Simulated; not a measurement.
## Quasiparticle gap of HfS2/HfS2 (1T multilayer)

How far does one-shot GW move the PBE gap of HfS2/HfS2 (1T multilayer)?

Main program and level: unnamed code; PBE, then G0W0 on it, plane waves, PAW.

**1. Starting point**

The cell holds 6 atoms: 2 Hf and 4 S. Cell: a = 3.640 Å, b = 3.640 Å, c = 44.800 Å, α = 90.0°, β = 90.0°, γ = 120.0°. Regions: layer 1 (HfS2), 3 atoms (1 Hf and 2 S); layer 2 (HfS2), 3 atoms (1 Hf and 2 S). Vacuum lies along c.

The start is a generated structure, not a measured one. At the settings of the band run the largest force is still 0.09 eV/Å. Spin-orbit coupling is left out unless a step names it. The Coulomb interaction is cut off across the vacuum.

**2. Relaxing the structure**

Gaps follow bond lengths, so the structure is brought to rest first.

This step: DFT, PBE-D3(BJ), plane waves, PAW; PAW set soft_1.

Input file input.yaml:

```yaml
crystal:
  lattice:
    - [3.64, 0.0, 0.0]
    - [-1.82, 3.1523324698, 0.0]
    - [0.0, 0.0, 44.8]
  atoms:
    - { symbol: Hf, position: [0.0, 0.0, 0.4341517857] }
    - { symbol: S, position: [0.3333333333, 0.6666666667, 0.4665178572] }
    - { symbol: S, position: [0.6666666667, 0.3333333333, 0.4017857142] }
    - { symbol: Hf, position: [0.0, 0.0, 0.5658482143] }
    - { symbol: S, position: [0.3333333333, 0.6666666667, 0.5982142858] }
    - { symbol: S, position: [0.6666666667, 0.3333333333, 0.5334821428] }
  periodic: [true, true, false]
kpoints:
  mp_grid: { grid: [6, 6, 1] }
hamiltonian:
  xc: pbe
  dispersion: d3bj
  pseudopotentials: { kind: paw, paw: { folder: soft_1 } }
scf:
  occupations: { method: fermi_dirac, width: 0.02 }
relax:
  f_tol: 0.01
  max_steps: 100
  cell: {}
```

Command:

```bash
dft run input.yaml --threads 3 --pin off --max-ram 92160MiB --backend cuda --events-out ev --progress --plain --runs-dir out --devices 1 --max-vram 13GiB
```

Numbers of over 12 decimals in the logs are rounded to 6 here.

Output:

```text
GPUs: using 1 of 1 available (devices: 1).
Engine: dft, x86_64-unknown-linux-gnu
Pseudopotentials: kind: paw
Pseudopotential: Hf, paw, valence charge 26, recommended cutoff 420 eV (normal), soft_1/Hf.paw
Pseudopotential: S, paw, valence charge 6, recommended cutoff 420 eV (normal), soft_1/S.paw
Functional definition: PBE
  parameter kappa = 0.804
  parameter beta = 0.066725
  exchange = pbe_x(kappa = kappa, mu = beta*pi^2/3)
  correlation = pbe_c(beta = beta)
device memory: the entry about to start is reckoned to put 4.6 GiB on a device that reports 50.1 GiB free (of which the cap on the GPU budget leaves the run 13.0 GiB)
GPU FFT provider: cuFFT
GPU libraries: cuBLAS 13.8.2, cuFFT 12.4.0, cuSOLVER 12.3.4
Crystal: 6 atoms, lattice volume = 514.057 Å³
Basis set: ecut = 420 eV, 9893 PW (Γ), exchange–correlation on 50×50×600 points (8 copies of the dense FFT grid, shifted against one another)
Bands: 46, of which v1, the nominal top of the filled ones, is band 38 counted from 1 (37 counted from 0)
Symmetry: 12 space group operations
Space group: P-3m1 (ITA 164), of the structure as read, at distance tolerance 8.0e-5 Å
k-points: 7 of 36
Non-local potential: Hf, projectors of the file, l = 0: 3, l = 1: 2, l = 2: 2, l = 3: 3
Non-local potential: S, projectors of the file, l = 0: 2, l = 1: 2, l = 2: 1
PAW form: soft (Blöchl's): semilocal exchange-correlation on the pseudo side does not see the compensation charge
PAW one-centre angular grid: Hf, 590 points (default); XC on 64 Gauss nodes
PAW one-centre angular grid: S, 110 points (default); XC on 64 Gauss nodes
Initial density: superposition of atomic densities (neutral atoms: chi_scale 0, normalization atom)
Initial wavefunctions: pseudopotential atomic-orbital guess
GPU buffer pool allocated for 187500 grid points (all kernels)
GPU transforms: local potential and band sums: pruned to the plane-wave sphere, on 25×25×300
Functional: x = pbe(κ = 0.804, μ = 0.219515), c = pbe(β = 0.066725)
SCF iter   1: F=—  HF=-35065.490475 eV  |F-HF|=—  |Δ(HF+E_count)|=         —  Δρ=2.73e-2  dr2=6.25e0  ethr=3.10e-3  ⟨swp⟩=16.4  Hψ=2105  notcnv=0
preconditioner: auto → Resta (q_TF=auto, 1.984 Å⁻¹)  ε∞=2.2  [insulator: Δε(μ)=2.195 eV  Ē_g=11.534 eV  σ=0.020 eV  W_gap=1.00  n_scr=28 (ndim 8)  ℏωp=12.7 eV  f_vac=0.724  D(μ)=0.00/eV (n_scr^D=0)  ε∞_Penn≈2.2  vacuum switching on, ρ_ref=9.6e-3 e/Å³]
SCF iter   2: F=—  HF=-35063.804948 eV  |F-HF|=—  |Δ(HF+E_count)|=    1.69e0  Δρ=1.07e-2  dr2=7.13e-1  ethr=3.10e-3  ⟨swp⟩=4.6  Hψ=815  notcnv=0  defer=16
SCF iter   3: F=—  HF=-35063.691906 eV  |F-HF|=—  |Δ(HF+E_count)|=   1.13e-1  Δρ=5.48e-3  dr2=1.48e-1  ethr=9.38e-4  ⟨swp⟩=4.0  Hψ=705  notcnv=0  defer=16
SCF iter   4: F=—  HF=-35063.682472 eV  |F-HF|=—  |Δ(HF+E_count)|=   9.43e-3  Δρ=2.33e-3  dr2=1.59e-2  ethr=1.95e-4  ⟨swp⟩=4.3  Hψ=825  notcnv=0  defer=16
SCF iter   5: F=—  HF=-35063.686565 eV  |F-HF|=—  |Δ(HF+E_count)|=   4.09e-3  Δρ=3.28e-4  dr2=8.10e-4  ethr=2.10e-5  ⟨swp⟩=2.1  Hψ=604  notcnv=0  defer=16
SCF iter   6: F=—  HF=-35063.686007 eV  |F-HF|=—  |Δ(HF+E_count)|=   5.58e-4  Δρ=1.56e-4  dr2=3.47e-4  ethr=1.07e-6  ⟨swp⟩=3.1  Hψ=794  notcnv=0  defer=16
SCF iter   7: F=—  HF=-35063.686115 eV  |F-HF|=—  |Δ(HF+E_count)|=   1.08e-4  Δρ=9.28e-5  dr2=1.70e-4  ethr=4.56e-7  ⟨swp⟩=3.0  Hψ=466  notcnv=0  defer=16
SCF iter   8: F=—  HF=-35063.686187 eV  |F-HF|=—  |Δ(HF+E_count)|=   7.26e-5  Δρ=4.02e-5  dr2=3.04e-5  ethr=2.23e-7  ⟨swp⟩=2.6  Hψ=504  notcnv=0  defer=16
SCF iter   9: F=—  HF=-35063.686350 eV  |F-HF|=—  |Δ(HF+E_count)|=   1.62e-4  Δρ=1.97e-5  dr2=2.44e-6  ethr=4.01e-8  ⟨swp⟩=2.4  Hψ=573  notcnv=0  defer=16
SCF iter  10: F=—  HF=-35063.686351 eV  |F-HF|=—  |Δ(HF+E_count)|=   1.10e-6  Δρ=1.46e-5  dr2=9.83e-7  ethr=3.21e-9  ⟨swp⟩=3.1  Hψ=733  notcnv=0  defer=16
SCF iter  11: F=-35063.686350 eV  HF=-35063.686350 eV  |F-HF|=8.92e-8  |Δ(HF+E_count)|=   4.23e-7  Δρ=5.13e-6  dr2=9.30e-8  ethr=1.32e-10  ⟨swp⟩=5.9  Hψ=1969  notcnv=0
SCF 1 converged in 11 iterations: F = -35063.686350 eV  dr2 = 9.30e-8
  greatest PAW one-centre occupation: 0.999 electrons in one spin orbital (limit 2), on the Hf atom at site 3 (counted from 0), in its partial waves of l = 0
relax step   1: F+E_penalty+E_count = -35063.68635028 eV  Δ(F+E_penalty+E_count) = +0.000e0 eV  max|allowed force component| = 6.925e-2 eV/Å  Δτ_max = 0.0000 Å  P = -1.606 N/m  Ω = 514.057 Å³  fix = [c, alpha, beta]  reactions: c -0.000 N/m  (11 SCF iters, dr2 threshold 1.00e-7 eV, accepted)
[...]
relax step   2: F+E_penalty+E_count = -35063.67766620 eV  Δ(F+E_penalty+E_count) = +8.684e-3 eV  max|allowed force component| = 1.487e-1 eV/Å  Δτ_max = 0.1775 Å  P = +0.428 N/m  Ω = 504.736 Å³  energy of the carried Pulay correction = +4.940e-4 eV  fix = [c, alpha, beta]  (9 SCF iters, dr2 threshold 6.00e-7 eV, rejected (line search))
[...]
relax step   3: F+E_penalty+E_count = -35063.68934830 eV  Δ(F+E_penalty+E_count) = -2.998e-3 eV  max|allowed force component| = 1.958e-1 eV/Å  Δτ_max = 0.0166 Å  P = +1.433 N/m  Ω = 503.754 Å³  energy of the carried Pulay correction = +5.467e-4 eV  fix = [c, alpha, beta]  reactions: c +0.000 N/m  (13 SCF iters, accepted)
[...]
relax step   4: F+E_penalty+E_count = -35063.69679232 eV  Δ(F+E_penalty+E_count) = -7.444e-3 eV  max|allowed force component| = 5.399e-3 eV/Å  Δτ_max = 0.0384 Å  P = +0.005 N/m  Ω = 507.265 Å³  energy of the carried Pulay correction = +3.591e-4 eV  fix = [c, alpha, beta]  reactions: c +0.000 N/m  (7 SCF iters, dr2 threshold 6.00e-7 eV, accepted)
[...]
relax step   5: F+E_penalty+E_count = -35063.69691541 eV  Δ(F+E_penalty+E_count) = -1.231e-4 eV  max|allowed force component| = 9.448e-4 eV/Å  Δτ_max = 0.0123 Å  P = -0.016 N/m  Ω = 507.474 Å³  energy of the carried Pulay correction = +3.480e-4 eV  fix = [c, alpha, beta]  reactions: c -0.000 N/m  (11 SCF iters, accepted)
[...]
relax step   6: F+E_penalty+E_count = -35063.69655978 eV  Δ(F+E_penalty+E_count) = +3.556e-4 eV  max|allowed force component| = 7.864e-4 eV/Å  Δτ_max = 0.0000 Å  P = -0.018 N/m  Ω = 507.474 Å³  fix = [c, alpha, beta]  reactions: c -0.000 N/m  stress off target by 1.81e-2 N/m on what of the cell is left free  SCF on the basis re-selected at this cell (its energy is not comparable with the rows above)  (9 SCF iters)
basis re-selected at this cell: Δ(F+E_penalty+E_count) = +3.556e-4 eV, ΔP = -0.002 N/m vs the last step (what re-selecting the basis moved, of the pressure what is left beyond the Pulay correction that the steps carried, after the strain that the cell walked since its last selection, with what the two solves' SCF thresholds leave and, on support functions, any second-order correction that the steps lacked; it is no m [...]
SCF converged after 9 iterations
Free energy (F): -35063.696560 eV
Harris-Foulkes:  -35063.696560 eV  (|F-HF|=8.00e-11)
Internal energy: -35063.696560 eV  (E = F + TS)
E sigma→0 (E₀):  -35063.696560 eV
Fermi energy:    -5.755080 eV
--- Per-component energies (eV) ---
  E_band       = -1580.698209
  E_kinetic    = 1232.901724
  E_local      = -373213.446955  (includes V_loc(G=0)·N_el)
  E_nonlocal   = 260.162893
  E_hartree    = 185568.444951
  E_xc         = -888.015681
  E_vxc        = -839.398393  (∫ρ·V_xc dr)
  E_paw        = -17829.691364  (= ΣΔE_a)
  E_vpaw       = -157.808239  (= ΣTr[D̂ρ^β])
  E_aug_tail   = 0.000165  (compensation charges beyond the density's cutoff)
  E_ewald      = 169807.631985
  E_disp       = -1.684277  (pairwise vdW)
  E_smearing   = -0.000000  (= −TS)
  E_closure    = -0.000000  (closes the sum)
  Σ components = -35063.696560   (vs F -35063.696560, Δ=0.00e0)
--- Forces (eV/Å), atoms counted from 1 ---
  atom   1  Hf    -0.00000000     0.00000000     0.00049431
  atom   2  S      0.00000000     0.00000000    -0.00078642
  atom   3  S      0.00000000    -0.00000000     0.00038533
  atom   4  Hf     0.00000000    -0.00000000    -0.00049431
  atom   5  S      0.00000000     0.00000000    -0.00038533
  atom   6  S      0.00000000    -0.00000000     0.00078642
  max |Σ_I F_I| component: 1.85e-17 eV/Å
--- 2D stress c σ (N/m, compression-positive) ---
       -0.018081       0.000000      -0.000000
        0.000000      -0.018081      -0.000000
       -0.000000      -0.000000      -0.000000
  P = ½ c Tr σ = -0.0181 N/m
--- Band table (eV; the first three rows and the last of 7) ---
  k-point 0: bands = [... 34 lower, -6.4060, -6.4060, -6.3206, -6.3206, -4.3107, -4.3107, -4.2834, -4.2834, ... 4 higher]
  k-point 1: bands = [... 34 lower, -7.0803, -7.0085, -6.8931, -6.5506, -4.4491, -4.4262, -3.5250, -3.5141, ... 4 higher]
  k-point 2: bands = [... 34 lower, -7.5052, -7.4747, -7.3372, -7.0428, -4.9864, -4.9189, -2.6256, -2.5732, ... 4 higher]
  k-point 6: bands = [... 34 lower, -8.3466, -8.1518, -8.1518, -8.0210, -3.5916, -3.4826, -2.8496, -2.8496, ... 4 higher]
--- Relaxed structure (5 steps of the walk, 4 accepted, 1 SCFs on fresh bases) ---
  F+E_penalty+E_count = -35063.69655978 eV   max|allowed force component| = 7.864e-4 eV/Å   (the final SCF, on the basis selected at the relaxed cell)
  cell:  # Å, volume = 507.4738 Å³
    - [3.616617, 0, 0]
    - [-1.808308, 3.132082, 0]
    - [0, 0, 44.8]
  atoms:
    - { symbol: Hf, position: [3.4214353675993547e-19, 6.842870735198735e-19, 0.435453] }
    - { symbol: S, position: [0.333333, 0.666667, 0.467866] }
    - { symbol: S, position: [0.666667, 0.333333, 0.402975] }
    - { symbol: Hf, position: [-3.421435367599381e-19, -6.842870735198731e-19, 0.564547] }
    - { symbol: S, position: [0.333333, 0.666667, 0.597025] }
    - { symbol: S, position: [0.666667, 0.333333, 0.532134] }
```

Run time: 16 s. Hardware: 1 × NVIDIA H100 80GB HBM3 (shared by 6 runs) with 3 threads of AMD EPYC 7R13 (Zen 3), shared host; peak memory 1 GiB; 28 s of CPU time.

Step by step:

```
step  energy less that of the first step (eV)  largest force component (eV/Å)  volume (Å³)
   1                                   0.0000                          0.0693       514.06
   2                                   0.0087                          0.1487       504.74
   3                                  -0.0030                          0.1958       503.75
   4                                  -0.0104                          0.0054       507.26
   5                                  -0.0106                          0.0009       507.47
  6*                                  -0.0102                          0.0008       507.47
```

Relaxation steps marked * repeat the geometry before them on a plane-wave basis chosen anew for their cell, so energy and pressure can jump there. Relaxation step 2 was tried and not accepted.

The run keeps the 12 symmetry operations that it works with, so distortions that break them were not tested.

```
cell as run  before  after  change
      a (Å)   3.640  3.617  -0.6 %
      b (Å)   3.640  3.617  -0.6 %
```

The atoms that moved most (Å, along periodic axes as changes of fractional coordinates times the final cell, across vacuum about the mean position):

```
atom     dx     dy      dz  length
  S6  0.000  0.000  -0.060   0.060
  S2  0.000  0.000   0.060   0.060
 Hf4  0.000  0.000  -0.058   0.058
 Hf1  0.000  0.000   0.058   0.058
  S3  0.000  0.000   0.053   0.053
  S5  0.000  0.000  -0.053   0.053
```

Final coordinates:

```xyz
6
Lattice="3.6166 0.0000 0.0000 -1.8083 3.1321 0.0000 0.0000 0.0000 44.8000" Properties=species:S:1:pos:R:3
Hf    0.0000    0.0000   19.5083
S     0.0000    2.0881   20.9604
S     1.8083    1.0440   18.0533
Hf    0.0000    0.0000   25.2917
S     0.0000    2.0881   26.7467
S     1.8083    1.0440   23.8396
```

**3. The PBE band structure**

Levels along a band path, at the cheap level, show where the edges lie and whether the meshes to come will hold them.

This step: DFT, PBE, plane waves, PAW; PAW set soft_1.

The cell differs from the one that the last finished run ended in (c 44.800 → 40.600 Å).

Input file input.yaml:

```yaml
crystal:
  lattice:
    - [3.616616676, 0.0, 0.0]
    - [-1.808308338, 3.1320819172, 0.0]
    - [0.0, 0.0, 40.6]
  atoms:
    - { symbol: Hf, position: [0.0, 0.0, 0.4287755738] }
    - { symbol: S, position: [0.3333333333, 0.6666666667, 0.4645419656] }
    - { symbol: S, position: [0.6666666667, 0.3333333333, 0.3929381299] }
    - { symbol: Hf, position: [0.0, 0.0, 0.5712244262] }
    - { symbol: S, position: [0.3333333333, 0.6666666667, 0.6070618701] }
    - { symbol: S, position: [0.6666666667, 0.3333333333, 0.5354580344] }
  periodic: [true, true, false]
kpoints:
  mp_grid: { grid: [6, 6, 1] }
  band_path:
    path:
      - [0, 0, 0]
      - [0.5, 0, 0]
      - [0.3333333333333, 0.3333333333333, 0]
      - [0, 0, 0]
    npoints: 10
hamiltonian:
  xc: pbe
  pseudopotentials: { kind: paw, paw: { folder: soft_1 } }
scf:
  occupations: { method: fermi_dirac, width: 0.02 }
  n_extra_bands: 6
output:
  eigenvalues: true
  forces: true
  stress: true
  write_density: true
  write_potential: true
  elf: true
  volumetric_format: npy
```

Output:

```text
[...]
GPUs: using 1 of 1 available (devices: 1).
[...]
GPU FFT provider: cuFFT
GPU libraries: cuBLAS 13.8.2, cuFFT 12.4.0, cuSOLVER 12.3.4
Crystal: 6 atoms, lattice volume = 459.898 Å³
Basis set: ecut = 420 eV, 8871 PW (Γ), exchange–correlation on 50×50×576 points (8 copies of the dense FFT grid, shifted against one another)
Bands: 44, of which v1, the nominal top of the filled ones, is band 38 counted from 1 (37 counted from 0)
Symmetry: 12 space group operations
[...]
k-points: 7 of 36
[...]
GPU buffer pool allocated for 180000 grid points (all kernels)
[...]
SCF iter   1: F=—  HF=-35063.767754 eV  |F-HF|=—  |Δ(HF+E_count)|=         —  Δρ=2.86e-2  dr2=6.04e0  ethr=3.10e-3  ⟨swp⟩=18.0  Hψ=2050  notcnv=0
[...]
SCF iter  10: F=-35062.012289 eV  HF=-35062.012289 eV  |F-HF|=1.24e-10  |Δ(HF+E_count)|=   5.64e-7  Δρ=2.54e-6  dr2=3.34e-8  ethr=1.32e-10  ⟨swp⟩=29.7  Hψ=4197  notcnv=0
SCF 1 converged in 10 iterations: F = -35062.012289 eV  dr2 = 3.34e-8
  Residual-converged pass: ⟨swp⟩=1.0  Hψ=336  notcnv=0  max |occ|·‖R‖ = 7.0e-9 eV (tolerance 1.0e-8 eV)  dr2=3.34e-8  dr2_onsite=2.91e-8  max |Δocc| = 2.8e-23
[...]
NSCF: frozen V_eff on 31 k-points
SCF converged after 10 iterations
Free energy (F): -35062.012289 eV
[...]
Internal energy: -35062.012289 eV  (E = F + TS)
E sigma→0 (E₀):  -35062.012289 eV
Fermi energy:    -5.755256 eV
[...]
--- Forces (eV/Å), atoms counted from 1 ---
  atom   1  Hf    -0.00000000    -0.00000000    -0.07564659
  atom   2  S     -0.00000000    -0.00000000    -0.02875365
  atom   3  S      0.00000000     0.00000000    -0.08633624
  atom   4  Hf     0.00000000     0.00000000     0.07564659
  atom   5  S      0.00000000    -0.00000000     0.08633624
  atom   6  S      0.00000000     0.00000000     0.02875365
  max |Σ_I F_I| component: 2.08e-17 eV/Å
--- 2D stress c σ (N/m, compression-positive) ---
        2.558859      -0.000000       0.000000
       -0.000000       2.558859       0.000000
        0.000000       0.000000       0.000000
  P = ½ c Tr σ = 2.5589 N/m
--- Band table (eV; the first three rows and the last of 7) ---
  k-point 0: bands = [... 34 lower, -6.4062, -6.4062, -6.3208, -6.3208, -4.3109, -4.3109, -4.2836, -4.2836, ... 2 higher]
  k-point 1: bands = [... 34 lower, -7.0805, -7.0087, -6.8933, -6.5508, -4.4493, -4.4264, -3.5252, -3.5143, ... 2 higher]
  k-point 2: bands = [... 34 lower, -7.5054, -7.4749, -7.3374, -7.0430, -4.9866, -4.9191, -2.6258, -2.5734, ... 2 higher]
  k-point 6: bands = [... 34 lower, -8.3467, -8.1519, -8.1519, -8.0211, -3.5918, -3.4828, -2.8498, -2.8498, ... 2 higher]
```

The job ended after 6.2 s (1 × NVIDIA H100 80GB HBM3 (shared by 6 runs) with 3 threads; peak memory 1.1 GiB; 9.7 s of CPU time).

This step gave:

- filled bands: 38
- gap: 1.139 eV
- valence top at: Γ
- conduction bottom at: M
- least direct gap: 2.001 eV
- cell height: 40.60 Å
- thickness between outer atoms: 8.693 Å
- ionisation potential (top face): 6.321 eV
- electron affinity (top face): 5.181 eV

The gap is indirect, with the least direct gap 0.86 eV higher.

Electronic bands along the path, in eV, zero at the top of the highest nominally filled band:

```
  point  band 35  band 36  band 37  band 38  band 39  band 40  band 41  band 42
      Γ    -0.09    -0.09     0.00     0.00     2.01     2.01     2.04     2.04
halfway    -1.01    -0.88    -0.77    -0.41     1.59     1.62     3.29     3.33
      M    -1.64    -1.17    -1.05    -1.02     1.14     1.21     4.13     4.14
halfway    -2.09    -1.85    -1.54    -1.27     1.96     2.11     3.86     3.89
      K    -2.03    -1.83    -1.83    -1.70     2.73     2.84     3.47     3.47
halfway    -1.64    -1.60    -0.71    -0.57     2.28     2.40     2.55     2.73
      Γ    -0.09    -0.09     0.00     0.00     2.01     2.01     2.04     2.04
```

Electrostatic potential energy in the ca plane at fractional y = 0.000, with atoms of Hf within 0.2 Å of it. With pseudopotentials it is smooth inside the atoms' cores, unlike the true potential.

Ten even steps from '0' (-38 eV) to '9' (0 eV), each cell a mean:
```
99999999999999999999861010158999999985001016
99999999999999999999874101478999999987410147
99999999999999999999887656788999999988765678
99999999999999999998888888888899999888888888
99999999999999999998888888887899999878888888
99999999999999999998888777888899999888877788
99999999999999999999876324678999999987632468
99999999999999999999862000268999999986200036
99999999999999999999850030058999999985013015
```
Columns run along c (16.0 Å, from fractional 0.21 to 0.61 of the cell; values clipped at the 3rd and 97th percentile), rows up along a (3.6 Å). Atoms in or near the plane, at fractional coordinates: Hf at (0.43, 0.00), Hf at (0.57, 0.00).

ELF in the ca plane at fractional y = 0.000, with atoms of Hf within 0.2 Å of it. It is the smooth field of the valence electrons, not physical close to the nuclei.

Ten even steps from '0' (0.00) to '9' (0.85), each cell a mean:
```
00000000000000000001016999610000000001799951
00000000000000000123323676323310002332367632
00000000000000001367763111367741015776211136
00000000000000013688986313689862027898621368
00000000000000014689987424789972037998732479
00000000000000012578885212588862026887421258
00000000000000001245642343246531013553234324
00000000000000000012114898411110001111589841
00000000000000000000017999710000000001799961
```
Columns run along c (16.0 Å, from fractional 0.21 to 0.61 of the cell), rows up along a (3.6 Å). Atoms in or near the plane, at fractional coordinates: Hf at (0.43, 0.00), Hf at (0.57, 0.00).

[end of part 1 of 2]

[Paths, hosts, dates, memory and timing lines, banners, echoed tables and standing remarks are left out of the program output.]

[Logs are printed without paths, hosts, clocks, repeated set-up lines and the standing remarks that a program may print on its own settings, such as how far it seeks lower states.]

[Runs of the session that timed out or met a known fault of the program may be left out.]

[Cells called generated may have been cut or substituted from an entry of the Crystallography Open Database or the Materials Project.]

[Hosts, paths, dates, database ids (printed as entryN), source tags and the programs' standing remarks are cut or masked in the printed files.]
